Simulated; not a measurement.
# A LiH/LiF heterostructure: alignment and tunnelling, part 3 of 5

Is the second crystal in LiH/LiF a barrier for electrons, for holes, or both? The lead is LiH rock salt(111) and the layer set into it LiF rock salt(111), on a common net of side 2.835 Å (+0.0 % and -1.5 % against typed lattice constants near PBE's). Layer spacings come from each crystal relaxed along the normal on that net, and the joins take bond lengths estimated from both crystals. The first steps treat the bulk crystals alone.

PBE DFT, plane waves, PAW files (the session's first sound run).

So far, slowest decay in the lead, at its filling level (Å⁻¹): step 6 (transmission through the layer, stack LiH 16 / LiF 2 …) 0.254.

**7. Transmission through the layer, stack LiH 16 / LiF 6, barrier thickness 6.83 Å**

Level of this step: PBE DFT, plane waves, PAW files; ballistic transmission by layer matching, the first crystal as both leads.

System of this step: LiH (16) / LiF (6). The cell holds 22 atoms: 8 H, 11 Li and 3 F. Cell: a = 2.835 Å, b = 2.835 Å, c = 25.610 Å, α = 93.2°, β = 86.8°, γ = 120.0°. Regions: 0: LiH, 16 atoms (8 H and 8 Li); 1: LiF, 6 atoms (3 F and 3 Li). The structure's axis is c.

A thicker layer on the same net, with the same lead.

The input, input.yaml:

```yaml
crystal:
  lattice:
    - [2.835, 0.0, 0.0]
    - [-1.4175, 2.4551820197, 0.0]
    - [1.4175, -0.8183940066, 25.5575993214]
  atoms:
    - { symbol: H, position: [0.3333333333, 0.6666666667, 0.0] }
    - { symbol: Li, position: [0.6515832185, 0.3484167815, 0.0452503446] }
    - { symbol: H, position: [-0.0301668964, 0.0301668964, 0.0905006892] }
    - { symbol: Li, position: [0.2880829887, 0.7119170113, 0.1357510338] }
    - { symbol: H, position: [0.6063328739, 0.3936671261, 0.1810013784] }
    - { symbol: Li, position: [-0.075417241, 0.075417241, 0.226251723] }
    - { symbol: H, position: [0.2428326442, 0.7571673558, 0.2715020675] }
    - { symbol: Li, position: [0.5610825293, 0.4389174707, 0.3167524121] }
    - { symbol: H, position: [-0.1206675856, 0.1206675856, 0.3620027567] }
    - { symbol: Li, position: [0.1975822996, 0.8024177004, 0.4072531013] }
    - { symbol: H, position: [0.5158321847, 0.4841678153, 0.4525034459] }
    - { symbol: Li, position: [-0.1659179302, 0.1659179302, 0.4977537905] }
    - { symbol: H, position: [0.152331955, 0.847668045, 0.5430041351] }
    - { symbol: Li, position: [0.4705818401, 0.5294181599, 0.5882544797] }
    - { symbol: H, position: [-0.2111682748, 0.2111682748, 0.6335048243] }
    - { symbol: Li, position: [0.1070816104, 0.8929183896, 0.6787551689] }
    - { symbol: F, position: [0.4224119603, 0.5775880397, 0.7327641191] }
    - { symbol: Li, position: [-0.259652051, 0.259652051, 0.7789561529] }
    - { symbol: F, position: [0.0582839377, 0.9417160623, 0.8251481868] }
    - { symbol: Li, position: [0.3762199265, 0.6237800735, 0.8713402206] }
    - { symbol: F, position: [-0.3058440848, 0.3058440848, 0.9175322544] }
    - { symbol: Li, position: [0.0120919039, 0.9879080961, 0.9637242883] }
kpoints:
  mp_grid: { grid: [12, 12, 1] }
scf:
  occupations: { method: fixed }
  max_iter: 120
hamiltonian:
  xc: pbe
output:
  eigenvalues: true
  transmission:
    leads: [[7, 9]]
    kpoints: [[0.0, 0.0], [0.0, 0.5]]
    e_range: [-1.5, 5.0]
    de: 0.08
  write_potential: true
  write_density: true
  volumetric_format: npy
  elf: true
```

Started as:

```console
$ dft run input.yaml --threads 4 --pin off --max-ram 10240MiB --backend cpu --events-out ev --progress --plain --runs-dir out
```

Numbers of over 12 decimals in the logs are rounded to 6 here.

The log of the run:

```text
Warning: crystal.symmetry: narrowed to the stabiliser of the k-point mesh — unitary ops 6 → 2; excluded 4 operations that carry a point of the 12×12×1 mesh (shift [0, 0, 0]) off the mesh (the run samples exactly the mesh kpoints.mp_grid names, as under crystal.symmetry.detect: false, and its converged state has the mesh's symmetry, not the crystal's; ε∞, the Born charges and the force constants of a linear response (`dielectric:` by the response, `phonons.method: dfpt`) are averaged over those of the crystal's operations that the state keeps within a tolerance, where `mesh_tensors`, `unaveraged_element` or `gamma_mean_max_change_ev_ang2` stands beside them; [rest of the remark cut]
[...]
Crystal: 22 atoms, lattice volume = 177.892 Å³
Basis set: ecut = 420 eV, 3499 PW (Γ)
Bands: 53, of which v1, the nominal top of the filled ones, is band 31 counted from 1 (30 counted from 0)
Symmetry: 2 space group operations
k-points: 43 of 144 (time reversal used)
[...]
SCF iter   1: F=—  HF=-4819.372137 eV  |F-HF|=—  |Δ(HF+E_count)|=         —  Δρ=1.20e-3  dr2=1.15e-2  ethr=1.77e-3  ⟨swp⟩=4.2  Hψ=8038  notcnv=0  defer=812
[...]
SCF iter   6: F=-4819.368901 eV  HF=-4819.368901 eV  |F-HF|=5.71e-9  |Δ(HF+E_count)|=   2.32e-7  Δρ=6.88e-6  dr2=7.05e-8  ethr=1.61e-10  ⟨swp⟩=13.9  Hψ=15359  notcnv=0
SCF 1 converged in 6 iterations: F = -4819.368901 eV  dr2 = 7.05e-8
[...]
transmission: 11 of 64 steps passed
transmission: 19 of 64 steps passed
[...]
transmission: 64 of 64 steps passed
SCF converged after 6 iterations
Free energy (F): -4819.368901 eV
[...]
Internal energy: -4819.368901 eV  (E = F + TS)
E sigma→0 (E₀):  -4819.368901 eV
Fermi energy:    1.424127 eV
[...]
--- Band table (eV; the first three rows and the last of 43) ---
  k-point 0: bands = [... 27 lower, -1.1607, -0.9905, -0.9905, -0.9729, 6.5997, 7.2007, 7.7349, 8.6702, ... 18 higher]
  k-point 1: bands = [... 27 lower, -1.1930, -1.1451, -1.0138, -0.8659, 6.6458, 7.2631, 7.8586, 8.8135, ... 18 higher]
  k-point 2: bands = [... 27 lower, -1.2235, -1.0799, -0.8823, -0.5287, 6.7440, 7.3884, 8.1495, 9.1024, ... 18 higher]
  k-point 42: bands = [... 27 lower, 0.1207, 0.5665, 1.0323, 1.4219, 4.7264, 5.2863, 6.0144, 6.4574, ... 18 higher]
--- Transmission ---
  basis      : 61 plane waves across, 32 finite elements along
  points     : 2, as listed
[...]
channels       : 0.000000e0 a spin
[...]
slowest decay  : 0.2560 /Å at (0.0000, 0.5000)
  junction   : crystal 0 to crystal 0, 10.16 to 33.41 Å
    transmission   : 0.000000e0 a spin
[...]
```

Wall time 4.2 s (4 threads of AMD EPYC 9R45, shared host); peak memory 0.72 GiB; 16 s of CPU time.

This step gave:

| Property | Result |
| --- | --- |
| free energy | -4819.3689 eV |
| Fermi energy | 1.424 eV |
| gap on the k-mesh | 3.300 eV |
| potential step in the lower lead | 50 meV |

One spin. Transmission, mean over the listed wavevectors against energy, zero at the highest filled level on the SCF mesh:

| energy (eV) | transmission, mean over the listed wavevectors |
| --- | --- |
| -1.5000 | 8.9e-4 |
| -1.2600 | 7.0e-4 |
| -1.0200 | 5.8e-4 |
| -0.7800 | 4.6e-4 |
| -0.4600 | 2.7e-4 |
| -0.2200 | 1.5e-4 |
| 0.0200 | 7.4e-5 |
| 0.2600 | 0 |
| 0.5000 | 0 |
| 0.7400 | 0 |
| 0.9800 | 0 |
| 1.2200 | 0 |
| 1.4600 | 0 |
| 1.7800 | 0 |
| 2.0200 | 0 |
| 2.2600 | 0 |
| 2.5000 | 0 |
| 2.7400 | 0 |
| 2.9800 | 0 |
| 3.2200 | 3.4e-5 |
| 3.4600 | 7.9e-5 |
| 3.7800 | 1.3e-4 |
| 4.0200 | 1.7e-4 |
| 4.2600 | 2.0e-4 |
| 4.5000 | 2.3e-4 |
| 4.7400 | 2.6e-4 |

ELF in the ca plane at fractional y = 0.260, with atoms of H and Li and F within 0.2 Å of it. It is the smooth field of the valence electrons, not physical close to the nuclei.

Ten even steps from '0' (0.17 × 1e-1) to '9' (10.00 × 1e-1), each cell a mean:
```
99400001893000038999950000015301100157773001
97212310571000039999960000059810000277676200
74126862000010016999940000039810000377577200
21148997201231001688510123102101100167776200
10159998312551000133100356510025530036763001
52148998202451000011000367630146741001220001
96115872000221001465200366520146751000000001
98311210340010016999710134300024530013320001
```
Columns run along c (16.0 Å, from fractional 0.38 to 1.00 of the cell), rows up along a (2.8 Å). Atoms in or near the plane, at fractional coordinates: H at (0.63, 0.79), Li at (0.78, 0.74), F at (0.92, 0.69).

Valence density in the ca plane at fractional y = 0.260, with atoms of H and Li and F within 0.2 Å of it. It is the smooth field of the valence electrons, not physical close to the nuclei.

Ten steps, logarithmic in the rise over the least value, from '0' (0 e/Å³) to '9' (11 e/Å³), each cell a mean:
```
32000003774000001343200000035411100125542100
21000002663000002354200000058830000147974100
10001111220000001233100000047720000158985100
00011221000000000111100011113311100136874100
00012221000010110000000123210012210013442100
10001221000010110000000234310123321001111000
21001111100000000111000133310123421000000111
31000001441000001222100012110012220011211111
```
Columns run along c (16.0 Å, from fractional 0.38 to 1.00 of the cell), rows up along a (2.8 Å). Atoms in or near the plane, at fractional coordinates: H at (0.63, 0.79), Li at (0.78, 0.74), F at (0.92, 0.69).

Electrostatic potential energy in the ca plane at fractional y = 0.260, with atoms of H and Li and F within 0.2 Å of it. With pseudopotentials it is smooth inside the atoms' cores, unlike the true potential.

Ten even steps from '0' (-28 eV) to '9' (6 eV), each cell a mean:
```
89999985004899999726999999853479999997579999
99999996215899999604999999830059999980018999
99999998667999999868999999840169999970007999
99999999989999888999999999975589999992028999
99999999999998767999989999999999999999789999
99999999999998767999888999999999999999998789
99999998888999888999989999999999999899998678
89999997336899999999999999988899999999998778
```
Columns run along c (16.0 Å, from fractional 0.38 to 1.00 of the cell; values clipped at the 3rd and 97th percentile), rows up along a (2.8 Å). Atoms in or near the plane, at fractional coordinates: H at (0.63, 0.79), Li at (0.78, 0.74), F at (0.92, 0.69).

At the listed wavevectors the lead's channels close after +0.10 eV and open again at +3.14 eV (grid energies). At +3.34 eV, 0.2 eV over the upper of these grid energies, the mean transmission is 5.7e-5, and at -0.10 eV it is 1.1e-4. In the worse lead the potential repeats within 50 meV, which the program flags as too much for a lead, so a field runs through the lead, as a polar stacking gives, or the lead is short.

**8. Transmission through the layer, stack LiH 16 / LiF 8, barrier thickness 9.19 Å**

System of this step: LiH (16) / LiF (8). The cell holds 24 atoms: 8 H, 12 Li and 4 F. Cell: a = 2.835 Å, b = 2.835 Å, c = 27.919 Å, α = 90.0°, β = 90.0°, γ = 120.0°. Regions: 0: LiH, 16 atoms (8 H and 8 Li); 1: LiF, 8 atoms (4 F and 4 Li). The structure's axis is c.

A thicker layer on the same net, with the same lead.

The input, input.yaml:

```yaml
crystal:
  lattice:
    - [2.835, 0.0, 0.0]
    - [-1.4175, 2.4551820197, 0.0]
    - [0.0, 0.0, 27.9187143068]
  atoms:
    - { symbol: H, position: [0.3333333333, 0.6666666667, 0.0] }
    - { symbol: Li, position: [0.6666666667, 0.3333333333, 0.0414234754] }
    - { symbol: H, position: [0.0, 0.0, 0.0828469509] }
    - { symbol: Li, position: [0.3333333333, 0.6666666667, 0.1242704263] }
    - { symbol: H, position: [0.6666666667, 0.3333333333, 0.1656939017] }
    - { symbol: Li, position: [0.0, 0.0, 0.2071173772] }
    - { symbol: H, position: [0.3333333333, 0.6666666667, 0.2485408526] }
    - { symbol: Li, position: [0.6666666667, 0.3333333333, 0.289964328] }
    - { symbol: H, position: [0.0, 0.0, 0.3313878035] }
    - { symbol: Li, position: [0.3333333333, 0.6666666667, 0.3728112789] }
    - { symbol: H, position: [0.6666666667, 0.3333333333, 0.4142347543] }
    - { symbol: Li, position: [0.0, 0.0, 0.4556582298] }
    - { symbol: H, position: [0.3333333333, 0.6666666667, 0.4970817052] }
    - { symbol: Li, position: [0.6666666667, 0.3333333333, 0.5385051806] }
    - { symbol: H, position: [0.0, 0.0, 0.5799286561] }
    - { symbol: Li, position: [0.3333333333, 0.6666666667, 0.6213521315] }
    - { symbol: F, position: [0.6666666667, 0.3333333333, 0.6707934881] }
    - { symbol: Li, position: [0.0, 0.0, 0.7130790131] }
    - { symbol: F, position: [0.3333333333, 0.6666666667, 0.7553645381] }
    - { symbol: Li, position: [0.6666666667, 0.3333333333, 0.7976500632] }
    - { symbol: F, position: [0.0, 0.0, 0.8399355882] }
    - { symbol: Li, position: [0.3333333333, 0.6666666667, 0.8822211132] }
    - { symbol: F, position: [0.6666666667, 0.3333333333, 0.9245066383] }
    - { symbol: Li, position: [0.0, 0.0, 0.9667921633] }
kpoints:
  mp_grid: { grid: [12, 12, 1] }
scf:
  occupations: { method: fixed }
  max_iter: 120
hamiltonian:
  xc: pbe
output:
  eigenvalues: true
  transmission:
    leads: [[7, 9]]
    kpoints: [[0.0, 0.0], [0.0, 0.5]]
    e_range: [-1.5, 5.0]
    de: 0.08
  write_potential: true
  write_density: true
  volumetric_format: npy
```

The log of the run:

```text
[...]
Crystal: 24 atoms, lattice volume = 194.327 Å³
Basis set: ecut = 420 eV, 3825 PW (Γ)
Bands: 60, of which v1, the nominal top of the filled ones, is band 36 counted from 1 (35 counted from 0)
Symmetry: 6 space group operations
[...]
k-points: 19 of 144 (time reversal used)
[...]
k-point 18: bands = [... 32 lower, 0.6569, 0.7005, 0.7271, 0.8225, 6.7053, 6.7462, 6.7857, 6.8543, ... 20 higher]
--- Transmission ---
  basis      : 61 plane waves across, 35 finite elements along
  points     : 2, as listed
[...]
channels       : 0.000000e0 a spin
[...]
slowest decay  : 0.2561 /Å at (0.0000, 0.5000)
  junction   : crystal 0 to crystal 0, 10.16 to 35.77 Å
    transmission   : 0.000000e0 a spin
[...]
[key lines of the parts left out:]
SCF converged after 7 iterations
Free energy (F): -5835.535914 eV
Fermi energy:    1.591881 eV
```

It took 2.7 s on 4 threads; peak memory 0.66 GiB; 10 s of CPU time.

At the listed wavevectors the lead's channels close after +0.10 eV and open again at +3.14 eV (grid energies). At +3.34 eV, 0.2 eV over the upper of these grid energies, the mean transmission is 2.3e-6, and at -0.10 eV it is 5.7e-6. In the worse lead the potential repeats within 44 meV, which the program flags as too much for a lead, so a field runs through the lead, as a polar stacking gives, or the lead is short.

**9. Transmission through the layer, stack LiH 16 / LiF 10, barrier thickness 11.55 Å**

System of this step: LiH (16) / LiF (10). The cell holds 26 atoms: 8 H, 13 Li and 5 F. Cell: a = 2.835 Å, b = 2.835 Å, c = 30.324 Å, α = 87.3°, β = 92.7°, γ = 120.0°. Regions: 0: LiH, 16 atoms (8 H and 8 Li); 1: LiF, 10 atoms (5 F and 5 Li). The structure's axis is c.

A thicker layer on the same net, with the same lead.

The input, input.yaml:

```yaml
crystal:
  lattice:
    - [2.835, 0.0, 0.0]
    - [-1.4175, 2.4551820197, 0.0]
    - [-1.4175, 0.8183940066, 30.2798292921]
  atoms:
    - { symbol: H, position: [0.3333333333, 0.6666666667, 0.0] }
    - { symbol: Li, position: [0.679397806, 0.320602194, 0.038193418] }
    - { symbol: H, position: [0.0254622786, -0.0254622786, 0.0763868359] }
    - { symbol: Li, position: [0.3715267513, 0.6284732487, 0.1145802539] }
    - { symbol: H, position: [0.717591224, 0.282408776, 0.1527736719] }
    - { symbol: Li, position: [0.0636556966, -0.0636556966, 0.1909670898] }
    - { symbol: H, position: [0.4097201693, 0.5902798307, 0.2291605078] }
    - { symbol: Li, position: [0.7557846419, 0.2442153581, 0.2673539258] }
    - { symbol: H, position: [0.1018491146, -0.1018491146, 0.3055473438] }
    - { symbol: Li, position: [0.4479135872, 0.5520864128, 0.3437407617] }
    - { symbol: H, position: [0.7939780599, 0.2060219401, 0.3819341797] }
    - { symbol: Li, position: [0.1400425326, -0.1400425326, 0.4201275977] }
    - { symbol: H, position: [0.4861070052, 0.5138929948, 0.4583210156] }
    - { symbol: Li, position: [0.8321714779, 0.1678285221, 0.4965144336] }
    - { symbol: H, position: [0.1782359505, -0.1782359505, 0.5347078516] }
    - { symbol: Li, position: [0.5243004232, 0.4756995768, 0.5729012695] }
    - { symbol: F, position: [0.8728291208, 0.1271708792, 0.6184873624] }
    - { symbol: Li, position: [0.2191585368, -0.2191585368, 0.6574756104] }
    - { symbol: F, position: [0.5654879528, 0.4345120472, 0.6964638583] }
    - { symbol: Li, position: [0.9118173688, 0.0881826312, 0.7354521063] }
    - { symbol: F, position: [0.2581467847, -0.2581467847, 0.7744403542] }
    - { symbol: Li, position: [0.6044762007, 0.3955237993, 0.8134286022] }
    - { symbol: F, position: [0.9508056167, 0.0491943833, 0.8524168502] }
    - { symbol: Li, position: [0.2971350327, -0.2971350327, 0.8914050981] }
    - { symbol: F, position: [0.6434644487, 0.3565355513, 0.9303933461] }
    - { symbol: Li, position: [0.9897938647, 0.0102061353, 0.969381594] }
kpoints:
  mp_grid: { grid: [12, 12, 1] }
scf:
  occupations: { method: fixed }
  max_iter: 120
hamiltonian:
  xc: pbe
output:
  eigenvalues: true
  dos: { projected: true, e_range: [-5, 7], de: 0.05 }
  transmission:
    leads: [[7, 9]]
    kpoints: [[0.0, 0.0], [0.0, 0.5]]
    e_range: [-1.5, 5.0]
    de: 0.08
  write_potential: true
  write_density: true
  volumetric_format: npy
checkpoint:
  write: b10.run
  compress: false
  write_wavefunctions: false
```

The log of the run:

```text
[...]
Crystal: 26 atoms, lattice volume = 210.761 Å³
Basis set: ecut = 420 eV, 4151 PW (Γ)
Bands: 67, of which v1, the nominal top of the filled ones, is band 41 counted from 1 (40 counted from 0)
Symmetry: 2 space group operations
k-points: 43 of 144 (time reversal used)
[...]
k-point 42: bands = [... 37 lower, 0.4347, 0.8905, 1.3496, 1.7345, 5.0513, 5.6095, 6.3319, 6.7936, ... 22 higher]
--- Transmission ---
  basis      : 61 plane waves across, 38 finite elements along
  points     : 2, as listed
[...]
channels       : 0.000000e0 a spin
[...]
slowest decay  : 0.2561 /Å at (0.0000, 0.5000)
  junction   : crystal 0 to crystal 0, 10.16 to 38.13 Å
    transmission   : 0.000000e0 a spin
[...]
[key lines of the parts left out:]
SCF converged after 7 iterations
Free energy (F): -6851.702724 eV
Fermi energy:    1.734676 eV
```

The job ended after 7.4 s (4 threads; peak memory 0.94 GiB; 26 s of CPU time).

At the listed wavevectors the lead's channels close after +0.10 eV and open again at +3.14 eV (grid energies). At +3.34 eV, 0.2 eV over the upper of these grid energies, the mean transmission is 9.0e-8, and at -0.10 eV it is 2.9e-7. In the worse lead the potential repeats within 39 meV, which the program flags as too much for a lead, so a field runs through the lead, as a polar stacking gives, or the lead is short.

**10. The series together**

Times are for 4 threads of AMD EPYC 9R45, shared host. The series side by side:

| no. | barrier thickness (Å) | potential step in the lower lead (meV) | time | memory (GiB) |
| --- | --- | --- | --- | --- |
| 1 | 2.11 | 68.6 | 1.7 s | 0.50 |
| 2 | 6.83 | 50 | 4.2 s | 0.72 |
| 3 | 9.19 | 43.7 | 2.7 s | 0.66 |
| 4 | 11.55 | 38.8 | 7.4 s | 0.94 |

The runs together. The transmission, mean over the listed wavevectors by energy, zero at the highest filled level on the SCF mesh:

| energy (eV) | 2.11 | 6.83 | 9.19 | 11.55 |
| --- | --- | --- | --- | --- |
| -1.5000 | 0.108 | 8.9e-4 | 8.0e-5 | 7.4e-6 |
| -1.2600 | 0.109 | 7.0e-4 | 5.4e-5 | 4.3e-6 |
| -1.0200 | 0.113 | 5.8e-4 | 4.0e-5 | 2.7e-6 |
| -0.9400 | 0.114 | 5.5e-4 | 3.6e-5 | 2.4e-6 |
| -0.7800 | 0.111 | 4.6e-4 | 2.8e-5 | 1.8e-6 |
| -0.4600 | 0.0790 | 2.7e-4 | 1.5e-5 | 8.4e-7 |
| -0.2200 | 0.0494 | 1.5e-4 | 8.1e-6 | 4.3e-7 |
| 0.0200 | 0.0291 | 7.4e-5 | 3.6e-6 | 1.7e-7 |
| 0.2600 | 0 | 0 | 0 | 0 |
| 0.5000 | 0 | 0 | 0 | 0 |
| 0.7400 | 0 | 0 | 0 | 0 |
| 0.9800 | 0 | 0 | 0 | 0 |
| 1.2200 | 0 | 0 | 0 | 0 |
| 1.4600 | 0 | 0 | 0 | 0 |
| 1.7800 | 0 | 0 | 0 | 0 |
| 2.0200 | 0 | 0 | 0 | 0 |
| 2.2600 | 0 | 0 | 0 | 0 |
| 2.5000 | 0 | 0 | 0 | 0 |
| 2.7400 | 0 | 0 | 0 | 0 |
| 2.9800 | 0 | 0 | 0 | 0 |
| 3.2200 | 0.0230 | 3.4e-5 | 1.2e-6 | 4.7e-8 |
| 3.4600 | 0.0451 | 7.9e-5 | 3.2e-6 | 1.3e-7 |
| 3.7800 | 0.0706 | 1.3e-4 | 5.5e-6 | 2.4e-7 |
| 4.0200 | 0.0856 | 1.7e-4 | 7.2e-6 | 3.2e-7 |
| 4.2600 | 0.0960 | 2.0e-4 | 8.7e-6 | 4.1e-7 |
| 4.5000 | 0.104 | 2.3e-4 | 1.0e-5 | 5.1e-7 |
| 4.7400 | 0.113 | 2.6e-4 | 1.2e-5 | 6.5e-7 |

**11. Aligning the bands**

This step: Band offsets by the line-up of averaged potentials, PBE DFT, plane waves, PAW files.

The middles of both crystals in the thickest stack are taken as bulk-like. The averaged potential there ties each bulk run's band edges to one scale.

The input, align.yaml:

```yaml
offset:
  left: { bulk: { run: LiH.run }, window: [6.473, 11.099], period: 2.313 }
  right: { bulk: { run: LiF.run }, window: [21.988, 25.839], period: 2.3611 }
  interface: { run: b10.run, axis: 3 }
```

Started as:

```console
$ dft align-bands align.yaml -- --threads 4 --pin off
```

The log of the run:

```text
valence offset -2.623 eV, conduction offset +3.390 eV (right less left)
  left: levels by pbe on the potential of pbe; from 6.47 to 11.10 Å its average varies by 0.0774 eV and climbs by -0.0774; the bulk's density to 0.00 %
  right: levels by pbe on the potential of pbe; from 21.99 to 25.84 Å its average varies by 0.1359 eV and climbs by -0.1359; the bulk's density to 0.00 %
  line-up -1.4426 eV
  of the cell's run: the potential's macroscopic average varies by 0.0774 eV from 6.473 to 11.099 Å, more than 0.03 eV: the crystal is too thin there to have an interior, or the window reaches out of it, or the period is not the layers'; the potential's macroscopic average varies by 0.1359 eV from 21.988 to 25.839 Å, more than 0.03 eV: the crystal is too thin there to have an interior, or the window reaches out of it, or the period is not the layers'
```

Elapsed: 0.07 s, on 4 threads.

This step gave:

```
valence-band offset                            : -2.623 eV
conduction-band offset                         : 3.390 eV
line-up of the mean potentials                 : -1.443 eV
climb of the potential across the left window  : -0.07739 eV
climb of the potential across the right window : -0.1359 eV
```

The valence offset is -2.62 eV. The program warns that the averaged potential varies by up to 0.14 eV inside a window, over its limit of 0.03 eV, so these middles are not quite bulk-like. By hand: the valence edge lies +0.444 eV from the mean potential in the first crystal and -0.737 eV in the second, and the means differ by -1.443 eV across the join, so the offset is (-0.737) − (+0.444) + (-1.443) = -2.623 eV.

**12. The alignment as a diagram**

This step: Band alignment, PBE DFT, plane waves, PAW files.

No new run: the edges on one scale.

Band alignment, in eV, zero at the valence edge of the left side:

|  | conduction bottom | valence top |
| --- | --- | --- |
| LiH (PBE) | 2.99 | 0.00 |
| LiF (PBE) | 6.38 | -2.62 |

(Continued in part 4 of 5.)

[Logs are printed without paths, hosts, clocks, repeated set-up lines and the standing remarks that a program may print on its own settings, such as how far it seeks lower states.]

[Hosts, paths, dates, database ids (printed as entryN), source tags and the programs' standing remarks are cut or masked in the printed files.]
